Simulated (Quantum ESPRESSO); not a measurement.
**Magnetic state of Mn2CdTe3 from several starts**

A self-consistent run ends on one state, which hangs on the start. Several orders of Mn2CdTe3 are started in Quantum ESPRESSO and their energies compared.

Calculated with Quantum ESPRESSO 7.5; LDA; plane waves with GBRV 1.5 LDA potentials, no spin-orbit coupling.

**1. The structure**

The structure is trigonal, space group P-3m1 (No. 164). Conventional cell: a = 4.077 Å, b = 4.077 Å, c = 10.464 Å, α = 90.00°, β = 90.00°, γ = 120.00°. Mn has 6 Te at 2.83 to 2.88 Å nearest. Nearest to Cd lie 6 Te at 3.09 Å. Nearest to Te lie 6 Mn at 2.88 Å. Te has 3 Mn at 2.83 Å and 3 Cd at 3.09 Å nearest. Farther neighbours and most contacts between anions are not listed.

The cell comes from Materials Project 2023-11-01, a database of computed structures, and need not be the stable phase.

**2. Start 1: ferro ++**

The signs are those of the starting moments on the seeded atoms, the atoms that are given a moment.

The input, pw.in:

```
&CONTROL
  calculation = 'scf'
  prefix = 'pwscf'
  outdir = './tmp'
  pseudo_dir = './pseudo'
  disk_io = 'nowf'
/
&SYSTEM
  ibrav = 0
  nat = 6
  ntyp = 3
  ecutwfc = 40
  ecutrho = 280
  nbnd = 45
  occupations = 'smearing'
  smearing = 'fd'
  degauss = 0.00734986
  nspin = 2
  starting_magnetization(1) = 0.3
  starting_magnetization(2) = 0
  starting_magnetization(3) = 0
/
&ELECTRONS
  conv_thr = 1.2d-08
  electron_maxstep = 150
  mixing_beta = 0.3
  mixing_ndim = 4
/
ATOMIC_SPECIES
Mn     54.9380 mn_lda_v1.5.uspp.F.UPF
Cd    112.4140 cd_lda_v1.uspp.F.UPF
Te    127.6000 te_lda_v1.uspp.F.UPF
CELL_PARAMETERS angstrom
   4.0765743080    0.0000000000    0.0000000000
  -2.0382871540    3.5304169111    0.0000000000
   0.0000000000    0.0000000000   10.4642500000
ATOMIC_POSITIONS crystal
Mn      0.3333333300    0.6666666700    0.6593670000
Mn      0.6666666700    0.3333333300    0.3406330000
Cd      0.0000000000    0.0000000000    0.0000000000
Te      0.0000000000    0.0000000000    0.5000000000
Te      0.3333333300    0.6666666700    0.1909090000
Te      0.6666666700    0.3333333300    0.8090910000
K_POINTS automatic
6 6 2 0 0 0
```

Run with:

```bash
$ OMP_NUM_THREADS=1 mpirun -n 2 pw.x -nk 2 -in pw.in > pw.out
```

Output:

```text
Program PWSCF v.7.5 starts

     Message from routine setup:
     using ibrav=0 with symmetry is DISCOURAGED, use correct ibrav instead

     K-points division:     npool     =       2
     Subspace diagonalization in iterative solution of the eigenvalue problem:

     G-vector sticks info
     --------------------
     sticks:   dense  smooth     PW     G-vecs:    dense   smooth      PW
     Sum        1147     649    199                80559    34831    5665

     Using Slab Decomposition

     bravais-lattice index     =            0
     lattice parameter (alat)  =       7.7036  a.u.
     unit-cell volume          =    1016.3097 (a.u.)^3
     number of atoms/cell      =            6
     number of atomic types    =            3
     number of electrons       =        60.00
     number of Kohn-Sham states=           45
     kinetic-energy cutoff     =      40.0000  Ry
     charge density cutoff     =     280.0000  Ry
     scf convergence threshold =      1.2E-08
     mixing beta               =       0.3000
     number of iterations used =            4  plain     mixing
     Exchange-correlation= SLA  PZ   NOGX NOGC
                           (   1   1   0   0   0   0   0)

     celldm(1)=   7.703609  celldm(2)=   0.000000  celldm(3)=   0.000000
     celldm(4)=   0.000000  celldm(5)=   0.000000  celldm(6)=   0.000000

     crystal axes: (cart. coord. in units of alat)
               a(1) = (   1.000000   0.000000   0.000000 )
               a(2) = (  -0.500000   0.866025   0.000000 )
               a(3) = (   0.000000   0.000000   2.566922 )

     reciprocal axes: (cart. coord. in units 2 pi/alat)
               b(1) = (  1.000000  0.577350 -0.000000 )
               b(2) = (  0.000000  1.154701  0.000000 )
               b(3) = (  0.000000 -0.000000  0.389572 )

     PseudoPot. # 1 for Mn read from file:
     mn_lda_v1.5.uspp.F.UPF
     Pseudo is Ultrasoft + core correction, Zval = 15.0
     Generated by new atomic code, or converted to UPF format
     Using radial grid of  859 points,  6 beta functions with:
                l(1) =   0
                l(2) =   0
                l(3) =   1
                l(4) =   1
                l(5) =   2
                l(6) =   2
     Q(r) pseudized with  8 coefficients,  rinner =    0.950   0.950   0.950
                                                       0.950   0.950

     PseudoPot. # 2 for Cd read from file:
     cd_lda_v1.uspp.F.UPF
     Pseudo is Ultrasoft + core correction, Zval = 12.0
     Generated by new atomic code, or converted to UPF format
     Using radial grid of  889 points,  6 beta functions with:
                l(1) =   0
                l(2) =   0
                l(3) =   1
                l(4) =   1
                l(5) =   2
                l(6) =   2
     Q(r) pseudized with  6 coefficients,  rinner =    1.000   1.000   1.000
                                                       1.000   1.000

     PseudoPot. # 3 for Te read from file:
     te_lda_v1.uspp.F.UPF
     Pseudo is Ultrasoft + core correction, Zval =  6.0
     Generated by new atomic code, or converted to UPF format
     Using radial grid of  891 points,  5 beta functions with:
                l(1) =   0
                l(2) =   0
                l(3) =   1
                l(4) =   1
                l(5) =   2
     Q(r) pseudized with  6 coefficients,  rinner =    1.800   1.800   1.800
                                                       1.800   1.800

     atomic species   valence    mass     pseudopotential
     Mn               15.00    54.93800     Mn( 1.00)
     Cd               12.00   112.41400     Cd( 1.00)
     Te                6.00   127.60000     Te( 1.00)

     Starting magnetic structure
     atomic species   magnetization
     Mn              0.300
     Cd              0.000
     Te              0.000

     12 Sym. Ops., with inversion, found

   Cartesian axes

     site n.     atom                  positions (alat units)
         1        Mn     tau(   1) = (  -0.0000000   0.5773503   1.6925439  )
         2        Mn     tau(   2) = (   0.5000000   0.2886751   0.8743785  )
         3        Cd     tau(   3) = (   0.0000000   0.0000000   0.0000000  )
         4        Te     tau(   4) = (   0.0000000   0.0000000   1.2834612  )
         5        Te     tau(   5) = (  -0.0000000   0.5773503   0.4900486  )
         6        Te     tau(   6) = (   0.5000000   0.2886751   2.0768738  )

     number of k points=    14  Fermi-Dirac smearing, width (Ry)=  0.0073
                       cart. coord. in units 2pi/alat
        k(    1) = (   0.0000000   0.0000000   0.0000000), wk =   0.0138889
        k(    2) = (   0.0000000   0.0000000  -0.1947858), wk =   0.0138889
        k(    3) = (   0.0000000   0.1924501   0.0000000), wk =   0.0833333
        k(    4) = (   0.0000000   0.1924501  -0.1947858), wk =   0.0833333
        k(    5) = (   0.0000000   0.3849002   0.0000000), wk =   0.0833333
        [... 9 further k-points ...]

     Dense  grid:    80559 G-vectors     FFT dimensions: (  45,  45, 108)

     Smooth grid:    34831 G-vectors     FFT dimensions: (  32,  32,  80)

     Check: negative core charge=   -0.000013
     Generating pointlists ...
     new r_m :   0.2861 (alat units)  2.2040 (a.u.) for type    1
     new r_m :   0.3124 (alat units)  2.4065 (a.u.) for type    2
     new r_m :   0.2861 (alat units)  2.2040 (a.u.) for type    3

     Initial potential from superposition of free atoms

     starting charge      58.4993, renormalised to      60.0000

     negative rho (up, down):  1.052E-02 1.052E-02
     Starting wfcs are   47 randomized atomic wfcs

     Self-consistent Calculation

     iteration #  1     ecut=    40.00 Ry     beta= 0.30
     Davidson diagonalization with overlap
     ethr =  1.00E-02,  avg # of iterations =  5.0

     negative rho (up, down):  1.041E-02 1.040E-02

     total energy              =    -615.39333961 Ry
     estimated scf accuracy    <       3.21890602 Ry

     total magnetization       =     8.00 Bohr mag/cell
     absolute magnetization    =     8.22 Bohr mag/cell

     iteration #  2     ecut=    40.00 Ry     beta= 0.30
     Davidson diagonalization with overlap
     ethr =  5.36E-03,  avg # of iterations =  2.7

     negative rho (up, down):  1.035E-02 1.034E-02

     total energy              =    -614.26430972 Ry
     estimated scf accuracy    <      26.59100496 Ry

     total magnetization       =     2.12 Bohr mag/cell
     absolute magnetization    =     2.53 Bohr mag/cell

     iteration #  3     ecut=    40.00 Ry     beta= 0.30
     Davidson diagonalization with overlap
     ethr =  5.36E-03,  avg # of iterations =  2.0

     negative rho (up, down):  1.036E-02 1.036E-02

     total energy              =    -616.45869381 Ry
     estimated scf accuracy    <       0.65630055 Ry

     total magnetization       =     8.42 Bohr mag/cell
     absolute magnetization    =     8.68 Bohr mag/cell

     [... further iterations left out ...]

     iteration # 12     ecut=    40.00 Ry     beta= 0.30
     Davidson diagonalization with overlap
     ethr =  1.41E-09,  avg # of iterations =  3.7

     negative rho (up, down):  1.045E-02 1.053E-02

     total energy              =    -616.48463029 Ry
     estimated scf accuracy    <       0.00000036 Ry

     total magnetization       =     8.43 Bohr mag/cell
     absolute magnetization    =     8.51 Bohr mag/cell

     iteration # 13     ecut=    40.00 Ry     beta= 0.30
     Davidson diagonalization with overlap
     ethr =  5.99E-10,  avg # of iterations =  2.1

     negative rho (up, down):  1.045E-02 1.053E-02

     total energy              =    -616.48463034 Ry
     estimated scf accuracy    <       0.00000007 Ry

     total magnetization       =     8.43 Bohr mag/cell
     absolute magnetization    =     8.52 Bohr mag/cell

     iteration # 14     ecut=    40.00 Ry     beta= 0.30
     Davidson diagonalization with overlap
     ethr =  1.18E-10,  avg # of iterations =  3.7

     negative rho (up, down):  1.045E-02 1.053E-02

     total energy              =    -616.48463035 Ry
     estimated scf accuracy    <       0.00000002 Ry

     total magnetization       =     8.43 Bohr mag/cell
     absolute magnetization    =     8.52 Bohr mag/cell

     iteration # 15     ecut=    40.00 Ry     beta= 0.30
     Davidson diagonalization with overlap
     ethr =  3.07E-11,  avg # of iterations =  3.4

     negative rho (up, down):  1.045E-02 1.053E-02

     Magnetic moment per site  (integrated on atomic sphere of radius R)
     atom   1 (R=0.286)  charge= 13.6206  magn=  3.9369
     atom   2 (R=0.286)  charge= 13.6206  magn=  3.9369
     atom   3 (R=0.312)  charge= 10.6586  magn= -0.0008
     atom   4 (R=0.286)  charge=  3.5121  magn=  0.0099
     atom   5 (R=0.286)  charge=  3.4967  magn=  0.0090
     atom   6 (R=0.286)  charge=  3.4967  magn=  0.0090

     End of self-consistent calculation

     [... lines left out ...]
     the Fermi energy is     8.4778 ev

!    total energy              =    -616.48463035 Ry
     estimated scf accuracy    <          2.7E-09 Ry
     smearing contrib. (-TS)   =      -0.00720122 Ry
     internal energy E=F+TS    =    -616.47742913 Ry

     The total energy is F=E-TS. E is the sum of the following terms:
     one-electron contribution =    -351.56177333 Ry
     hartree contribution      =     202.79435229 Ry
     xc contribution           =    -134.83617586 Ry
     ewald contribution        =    -332.87383222 Ry

     total magnetization       =     8.43 Bohr mag/cell
     absolute magnetization    =     8.52 Bohr mag/cell

     convergence has been achieved in  15 iterations

=------------------------------------------------------------------------------=
   JOB DONE.
=------------------------------------------------------------------------------=
```

The job ended after 64 s (2 MPI ranks of Arm Neoverse V2, shared host; peak memory 0.39 GiB).

Spin moment in the atom's sphere by atom:

| atom | spin moment in the atom's sphere (μB) |
| --- | --- |
| Mn1 | 3.94 |
| Mn2 | 3.94 |
| Cd3 | 0.00 |
| Te4 | 0.01 |
| Te5 | 0.01 |
| Te6 | 0.01 |

Read from the output:

* smearing term TS: 0.09798 eV
* magnetization: 8.433 μB
* absolute magnetization: 8.516 μB
* final state: ferromagnetic

(Part 1 of 2 ends here.)

[Logs and program files are shortened in this print: banners, set-up blocks, solver, clock and traceback lines can be left out without a mark of their own.]

[Logs are printed without paths, hosts, clocks, repeated set-up lines and the standing remarks that a program may print on its own settings, such as how far it seeks lower states.]

[Hosts, paths, dates, database ids (printed as entryN), source tags and the programs' standing remarks are cut or masked in the printed files.]

[Where a cell is said to come from a database of computed structures, the database is the Materials Project.]
